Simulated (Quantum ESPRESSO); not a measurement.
# Carriers in AlGa3Sb4 (ordered alloy, x = 0.75, cubic ordering, run in its primitive cell, cell built by hand)

Wanted: the gap, valleys, effective masses and constant-relaxation-time transport of AlGa3Sb4 (ordered alloy, x = 0.75, cubic ordering, run in its primitive cell, cell built by hand).

Main program and level: Quantum ESPRESSO 7.5; DFT PBEsol, scalar-relativistic, plane waves, GBRV ultrasoft pseudopotentials.

The structure was built from a prototype and need not be the compound's stable phase.

## 1. The starting structure

It takes space group P-43m (No. 215, cubic). Conventional cell: a = 6.106 Å, b = 6.106 Å, c = 6.106 Å, α = 90.00°, β = 90.00°, γ = 90.00°. Nearest to Ga lie 4 Sb at 2.64 Å. Al has 4 Sb at 2.64 Å nearest. Sb has 3 Ga at 2.64 Å and 1 Al at 2.64 Å nearest. Farther neighbours are not listed.

## 2. A first look on a coarse mesh

A cheap first run: it tells metal from semiconductor and sets the mesh and the occupations of what follows.

Input file probe.in:

```
 &control
    calculation='scf',
    prefix='x',
    outdir='./tmp',
    pseudo_dir='./pseudo',
    tprnfor=.true.,
    tstress=.true.,
    verbosity='high',
 /
 &system
    ibrav=0,
    nat=8,
    ntyp=3,
    ecutwfc=45.0,
    ecutrho=270.0,
    occupations='smearing',
    smearing='gaussian',
    degauss=0.01,
 /
 &electrons
    conv_thr=1.0d-07,
    mixing_beta=0.7,
    electron_maxstep=100,
 /
ATOMIC_SPECIES
 Ga     69.7230  Ga.upf
 Al     26.9815  Al.upf
 Sb    121.7600  Sb.upf
CELL_PARAMETERS angstrom
     6.106000000    0.000000000    0.000000000
     0.000000000    6.106000000    0.000000000
     0.000000000    0.000000000    6.106000000
ATOMIC_POSITIONS crystal
 Ga     0.000000000   0.000000000   0.500000000
 Ga     0.000000000   0.500000000   0.000000000
 Ga     0.500000000   0.000000000   0.000000000
 Al     0.500000000   0.500000000   0.500000000
 Sb     0.250000000   0.250000000   0.750000000
 Sb     0.250000000   0.750000000   0.250000000
 Sb     0.750000000   0.250000000   0.250000000
 Sb     0.750000000   0.750000000   0.750000000
K_POINTS automatic
 4 4 4 0 0 0
```

On the command line:

```bash
$ OMP_NUM_THREADS=1 mpirun -n 4 pw.x -nk 4 -in probe.in > probe.out
```

The log of the run:

```text
Program PWSCF v.7.5

     This program is part of the open-source Quantum ESPRESSO suite
     for quantum simulation of materials; please cite
         "P. Giannozzi et al., J. Phys.:Condens. Matter 21 395502 (2009);
         "P. Giannozzi et al., J. Phys.:Condens. Matter 29 465901 (2017);
         "P. Giannozzi et al., J. Chem. Phys. 152 154105 (2020);
     in publications or presentations arising from this work. More details at

     Message from routine setup:
     using ibrav=0 with symmetry is DISCOURAGED, use correct ibrav instead

     G-vector sticks info
     --------------------
     sticks:   dense  smooth     PW     G-vecs:    dense   smooth      PW
     Sum        2869    1901    553               115313    62669    9627

     Using Slab Decomposition

     bravais-lattice index     =            0
     lattice parameter (alat)  =      11.5387  a.u.
     unit-cell volume          =    1536.2681 (a.u.)^3
     number of atoms/cell      =            8
     number of atomic types    =            3
     number of electrons       =       120.00
     number of Kohn-Sham states=           72
     kinetic-energy cutoff     =      45.0000  Ry
     charge density cutoff     =     270.0000  Ry
     scf convergence threshold =      1.0E-07
     mixing beta               =       0.7000
     number of iterations used =            8  plain     mixing
     Exchange-correlation= SLA  PW   PSX  PSC
                           (   1   4  10   8   0   0   0)

     celldm(1)=  11.538668  celldm(2)=   0.000000  celldm(3)=   0.000000
     celldm(4)=   0.000000  celldm(5)=   0.000000  celldm(6)=   0.000000

     crystal axes: (cart. coord. in units of alat)
               a(1) = (   1.000000   0.000000   0.000000 )
               a(2) = (   0.000000   1.000000   0.000000 )
               a(3) = (   0.000000   0.000000   1.000000 )

     reciprocal axes: (cart. coord. in units 2 pi/alat)
               b(1) = (  1.000000  0.000000  0.000000 )
               b(2) = (  0.000000  1.000000  0.000000 )
               b(3) = (  0.000000  0.000000  1.000000 )

     PseudoPot. # 1 for Ga read from file:
     ./pseudo/Ga.upf
     Pseudo is Ultrasoft + core correction, Zval = 19.0
     Using radial grid of  871 points,  6 beta functions with:
                l(1) =   0
                l(2) =   0
                l(3) =   1
                l(4) =   1
                l(5) =   2
                l(6) =   2
     Q(r) pseudized with  8 coefficients,  rinner =    1.250   1.250   1.250
                                                       1.250   1.250

     PseudoPot. # 2 for Al read from file:
     ./pseudo/Al.upf
     Pseudo is Ultrasoft + core correction, Zval =  3.0
     Using radial grid of  893 points,  3 beta functions with:
                l(1) =   0
                l(2) =   1
                l(3) =   2
     Q(r) pseudized with  8 coefficients,  rinner =    0.900   0.900   0.900
                                                       0.900   0.900

     PseudoPot. # 3 for Sb read from file:
     ./pseudo/Sb.upf
     Pseudo is Ultrasoft + core correction, Zval = 15.0
     Using radial grid of  891 points,  6 beta functions with:
                l(1) =   0
                l(2) =   0
                l(3) =   1
                l(4) =   1
                l(5) =   2
                l(6) =   2
     Q(r) pseudized with  8 coefficients,  rinner =    1.350   1.350   1.350
                                                       1.350   1.350

     atomic species   valence    mass     pseudopotential
     Ga               19.00    69.72300     Ga( 1.00)
     Al                3.00    26.98150     Al( 1.00)
     Sb               15.00   121.76000     Sb( 1.00)

     24 Sym. Ops. (no inversion) found

                                    s                        frac. trans.

      isym =  1     identity

 cryst.   s( 1) = (     1          0          0      )
                  (     0          1          0      )
                  (     0          0          1      )

 cart.    s( 1) = (  1.0000000  0.0000000  0.0000000 )
                  (  0.0000000  1.0000000  0.0000000 )
                  (  0.0000000  0.0000000  1.0000000 )

      isym =  2     180 deg rotation - cart. axis [0,0,1]

 cryst.   s( 2) = (    -1          0          0      )
                  (     0         -1          0      )
                  (     0          0          1      )

 cart.    s( 2) = ( -1.0000000  0.0000000  0.0000000 )
                  (  0.0000000 -1.0000000  0.0000000 )
                  (  0.0000000  0.0000000  1.0000000 )

      isym =  3     180 deg rotation - cart. axis [0,1,0]

 cryst.   s( 3) = (    -1          0          0      )
                  (     0          1          0      )
                  (     0          0         -1      )

 cart.    s( 3) = ( -1.0000000  0.0000000  0.0000000 )
                  (  0.0000000  1.0000000  0.0000000 )
                  (  0.0000000  0.0000000 -1.0000000 )

      isym =  4     180 deg rotation - cart. axis [1,0,0]

 cryst.   s( 4) = (     1          0          0      )
                  (     0         -1          0      )
                  (     0          0         -1      )

 cart.    s( 4) = (  1.0000000  0.0000000  0.0000000 )
                  (  0.0000000 -1.0000000  0.0000000 )
                  (  0.0000000  0.0000000 -1.0000000 )

      isym =  5     120 deg rotation - cart. axis [-1,-1,-1]

 cryst.   s( 5) = (     0          0          1      )
[...]
cart.    s( 5) = (  0.0000000  1.0000000  0.0000000 )
[...]
isym =  6     120 deg rotation - cart. axis [-1,1,1]

 cryst.   s( 6) = (     0          0         -1      )
[...]
cart.    s( 6) = (  0.0000000 -1.0000000  0.0000000 )
[...]
isym =  7     120 deg rotation - cart. axis [1,1,-1]

 cryst.   s( 7) = (     0          0         -1      )
[...]
cart.    s( 7) = (  0.0000000  1.0000000  0.0000000 )
[...]
isym =  8     120 deg rotation - cart. axis [1,-1,1]

 cryst.   s( 8) = (     0          0          1      )
[...]
cart.    s( 8) = (  0.0000000 -1.0000000  0.0000000 )
[...]
isym =  9     120 deg rotation - cart. axis [1,1,1]

 cryst.   s( 9) = (     0          1          0      )
[...]
cart.    s( 9) = (  0.0000000  0.0000000  1.0000000 )
[...]
isym = 10     120 deg rotation - cart. axis [-1,1,-1]

 cryst.   s(10) = (     0         -1          0      )
[...]
occupation numbers
     1.0000   1.0000   1.0000   1.0000   1.0000   1.0000   1.0000   1.0000
     1.0000   1.0000   1.0000   1.0000   1.0000   1.0000   1.0000   1.0000
     1.0000   1.0000   1.0000   1.0000   1.0000   1.0000   1.0000   1.0000
     1.0000   1.0000   1.0000   1.0000   1.0000   1.0000   1.0000   1.0000
     1.0000   1.0000   1.0000   1.0000   1.0000   1.0000   1.0000   1.0000
     1.0000   1.0000   1.0000   1.0000   1.0000   1.0000   1.0000   1.0000
     1.0000   1.0000   1.0000   1.0000   1.0000   1.0000   1.0000   1.0000
[...]
k = 0.0000 0.0000 0.2500 (  7849 PWs)   bands (ev):

[...]
occupation numbers
[...]
k = 0.0000 0.0000-0.5000 (  7856 PWs)   bands (ev):

[...]
occupation numbers
[...]
k = 0.0000 0.2500 0.2500 (  7835 PWs)   bands (ev):

[...]
occupation numbers
[...]
k = 0.0000 0.2500-0.5000 (  7814 PWs)   bands (ev):

[...]
occupation numbers
[...]
k = 0.0000-0.5000-0.5000 (  7836 PWs)   bands (ev):

[...]
occupation numbers
[...]
k = 0.2500 0.2500 0.2500 (  7838 PWs)   bands (ev):

[...]
occupation numbers
[...]
k = 0.2500 0.2500-0.5000 (  7832 PWs)   bands (ev):

[...]
occupation numbers
[...]
k = 0.2500-0.5000-0.5000 (  7824 PWs)   bands (ev):

[...]
occupation numbers
[...]
k =-0.5000-0.5000-0.5000 (  7784 PWs)   bands (ev):

[...]
occupation numbers
[...]
1.0000   1.0000   1.0000   1.0000   1.0000   1.0000   1.0000   1.0000
     1.0000   1.0000   1.0000   1.0000   1.0000   1.0000   1.0000   1.0000
     1.0000   1.0000   1.0000   1.0000   1.0000   1.0000   1.0000   1.0000
     1.0000   1.0000   1.0000   1.0000   1.0000   1.0000   1.0000   1.0000
     1.0000   1.0000   1.0000   1.0000   1.0000   1.0000   1.0000   1.0000
     1.0000   1.0000   1.0000   1.0000   1.0000   1.0000   1.0000   1.0000
     1.0000   1.0000   1.0000   1.0000   0.0107   0.0107   0.0107   0.0000
     0.0000   0.0000   0.0000   0.0000   0.0000   0.0000   0.0000   0.0000

     the Fermi energy is     7.9137 ev

!    total energy              =   -1990.11524433 Ry
     estimated scf accuracy    <          3.1E-09 Ry
     smearing contrib. (-TS)   =      -0.00008189 Ry
     internal energy E=F+TS    =   -1990.11516244 Ry

     The total energy is F=E-TS. E is the sum of the following terms:
     one-electron contribution =   -1672.60686026 Ry
     hartree contribution      =     882.87123818 Ry
     xc contribution           =    -322.53525972 Ry
     ewald contribution        =    -877.84428064 Ry

     convergence has been achieved in  14 iterations

     Forces acting on atoms (cartesian axes, Ry/au):

     atom    1 type  1   force =     0.00000000    0.00000000    0.00000000
     atom    2 type  1   force =     0.00000000    0.00000000    0.00000000
     atom    3 type  1   force =     0.00000000    0.00000000    0.00000000
     atom    4 type  2   force =     0.00000000    0.00000000    0.00000000
     atom    5 type  3   force =    -0.00179304   -0.00179304    0.00179304
     atom    6 type  3   force =    -0.00179304    0.00179304   -0.00179304
     atom    7 type  3   force =     0.00179304   -0.00179304   -0.00179304
     atom    8 type  3   force =     0.00179304    0.00179304    0.00179304
     The non-local contrib.  to forces
     atom    1 type  1   force =     0.00000000    0.00000000    0.00000000
     atom    2 type  1   force =     0.00000000    0.00000000    0.00000000
     atom    3 type  1   force =     0.00000000    0.00000000    0.00000000
     atom    4 type  2   force =     0.00000000    0.00000000    0.00000000
     atom    5 type  3   force =    -0.02138546   -0.02138546    0.02138546
     atom    6 type  3   force =    -0.02138546    0.02138546   -0.02138546
     atom    7 type  3   force =     0.02138546   -0.02138546   -0.02138546
     atom    8 type  3   force =     0.02138546    0.02138546    0.02138546
     The ionic contribution  to forces
[...]
The local contribution  to forces
[...]
The core correction contribution to forces
[...]
The Hubbard contrib.    to forces
[...]
The SCF correction term to forces
     atom    1 type  1   force =     0.00000000   -0.00000000   -0.00000000
     atom    2 type  1   force =    -0.00000000   -0.00000000   -0.00000000
     atom    3 type  1   force =    -0.00000000    0.00000000   -0.00000000
     atom    4 type  2   force =     0.00000000   -0.00000000    0.00000000
     atom    5 type  3   force =    -0.00002938   -0.00002938    0.00002938
     atom    6 type  3   force =    -0.00002938    0.00002938   -0.00002938
     atom    7 type  3   force =     0.00002938   -0.00002938   -0.00002938
     atom    8 type  3   force =     0.00002938    0.00002938    0.00002938

     Total force =     0.006211     Total SCF correction =     0.000102

     Computing stress (Cartesian axis) and pressure

          total   stress  (Ry/bohr**3)                   (kbar)     P=        0.39
   0.00000266   0.00000000   0.00000000            0.39        0.00        0.00
   0.00000000   0.00000266   0.00000000            0.00        0.39        0.00
   0.00000000   0.00000000   0.00000266            0.00        0.00        0.39

     kinetic stress (kbar)  13590.91      0.00      0.00
                                0.00  13590.91      0.00
                                0.00      0.00  13590.91

     local   stress (kbar)  -9396.75     -0.00     -0.00
                               -0.00  -9396.75     -0.00
                               -0.00     -0.00  -9396.75

     nonloc. stress (kbar)   2749.06      0.00      0.00
                                0.00   2749.06      0.00
                                0.00      0.00   2749.06

     hartree stress (kbar)  28179.73     -0.00      0.00
                               -0.00  28179.73      0.00
                                0.00      0.00  28179.73

     exc-cor stress (kbar)   4115.82     -0.00      0.00
                               -0.00   4115.82     -0.00
                                0.00     -0.00   4115.82

     corecor stress (kbar) -11219.10     -0.00      0.00
                               -0.00 -11219.10     -0.00
                                0.00     -0.00 -11219.10

     ewald   stress (kbar) -28019.28     -0.00     -0.00
                               -0.00 -28019.28     -0.00
                               -0.00     -0.00 -28019.28

     hubbard stress (kbar)      0.00      0.00      0.00
                                0.00      0.00      0.00
                                0.00      0.00      0.00

     DFT-D   stress (kbar)      0.00      0.00      0.00
[...]
XDM     stress (kbar)      0.00      0.00      0.00
[...]
dft-nl  stress (kbar)      0.00      0.00      0.00
                                0.00      0.00      0.00
                                0.00      0.00      0.00

     TS-vdW  stress (kbar)      0.00      0.00      0.00
                                0.00      0.00      0.00
                                0.00      0.00      0.00

     MDB     stress (kbar)      0.00      0.00      0.00
                                0.00      0.00      0.00
                                0.00      0.00      0.00

     3D-RISM stress (kbar)      0.00      0.00      0.00
                                0.00      0.00      0.00
                                0.00      0.00      0.00

     Writing all to output data dir ./tmp/x.save/ :
     XML data file, charge density, pseudopotentials, collected wavefunctions

   JOB DONE.
```

Wall time 53 s (4 MPI ranks of Intel Xeon Platinum 8488C (Sapphire Rapids), shared host); peak memory 0.26 GiB.

This step gave:

- free energy: -27076.8973 eV
- energy per atom: -3384.6121 eV
- volume per atom: 28.46 Å³
- pressure: 0.039 GPa
- gap on the ground-state mesh: 0.3455 eV

The cell starts near rest (0.0 GPa), and the mesh shows a gap of 0.35 eV.

(Continued in part 2 of 7.)

[Launcher and loader lines and one remark on files are left out of these logs.]

[Logs are printed without paths, hosts, clocks, repeated set-up lines and the standing remarks that a program may print on its own settings, such as how far it seeks lower states.]

[Hosts, paths, dates, database ids (printed as entryN), source tags and the programs' standing remarks are cut or masked in the printed files.]
